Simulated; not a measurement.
Records of electronic-structure calculations.

```json
{"subject": "Effective band structure of K8I5Br3 (I on 62 % of the Br sites, one arrangement)", "lattice_ang": [[0.0, -6.891, -6.891], [6.891, 6.891, 0.0], [6.891, 0.0, 6.891]], "atoms": [["I", 0.25, 0.25, 0.25], ["Br", 0.25, 0.75, 0.25], ["I", 0.25, 0.25, 0.75], ["Br", 0.25, 0.75, 0.75], ["I", 0.75, 0.25, 0.25], ["I", 0.75, 0.75, 0.25], ["I", 0.75, 0.25, 0.75], ["Br", 0.75, 0.75, 0.75], ["K", 0.4884, 0.9884, 0.0], ["K", 0.5, 0.5116, 0.9884], ["K", 0.4944, 0.9831, 0.5056], ["K", 0.5, 0.5116, 0.5], ["K", 1.0, 0.9884, 0.0], ["K", 0.0056, 0.5169, 0.9944], ["K", 1.0, 0.9884, 0.5116], ["K", 0.0116, 0.5116, 0.5]], "method": "DFT, PBE, plane-wave PAW, default files, scalar-relativistic", "program": "unnamed code", "settings_of_one_run": "cutoff 420 eV, 4×4×4 k-mesh, Fermi-Dirac occupations, smearing width 0.02 eV, photon energies (21.2, 40.8, 100, 1486.7, 9251.7) eV, gaussian fwhm 0.45 eV, lorentzian fwhm at zero 0.05 eV, lorentzian slope 0.05 eV per eV, sample temperature 300 K, light linear, emission gaussian fwhm 0.2 eV, DOS method Gaussian, spectral half width 0.08 eV, supercell matrix ([-2, 0, 0], [0, 0, 2], [0, 2, 0]), paw", "cost": "3 runs, 2.1 min in all on 4 threads of Arm Neoverse V1, shared host (the runs of this entry)", "notes": "The structure was built from a prototype and need not be the compound’s stable phase. The program’s warnings: gradients without spin orbit. Spin–orbit coupling is left out, which matters for the heavy atoms here. Semilocal Kohn–Sham gaps are too small.", "results": {"least_gap_of_the_main_run_on_its_meshes_and_path": "3.89 eV", "valence_top_among_the_solved_points": "0.00 eV, weight 0.68 at (0.00, 0.00, 0.00) of the small cell's zone", "conduction_bottom_among_the_solved_points": "3.89 eV, weight 0.96 at (0.00, 0.00, 0.00) of the small cell's zone", "weight_of_the_stored_levels_near_the_edges_6_ev_each_way_at_most_held_by_levels_of_under_half_a_state": "52 %, in 22.8 levels a point", "strongest_listed_peak_within_13_ev_of_the_zero_at_1486p7_ev": "12.0 eV binding, mostly K 3p", "strongest_listed_peak_within_13_ev_of_the_zero_at_21p2_ev": "0.9 eV binding, mostly Br 4p"}}
```

[Logs are printed without paths, hosts, clocks, repeated set-up lines and the standing remarks that a program may print on its own settings, such as how far it seeks lower states.]

[Hosts, paths, dates, database ids (printed as entryN), source tags and the programs' standing remarks are cut or masked in the printed files.]

[Maps of the electrostatic potential energy from the program leave out the sawtooth potential of an applied field or a dipole correction, so their vacuum need not be flat; work functions include it.]
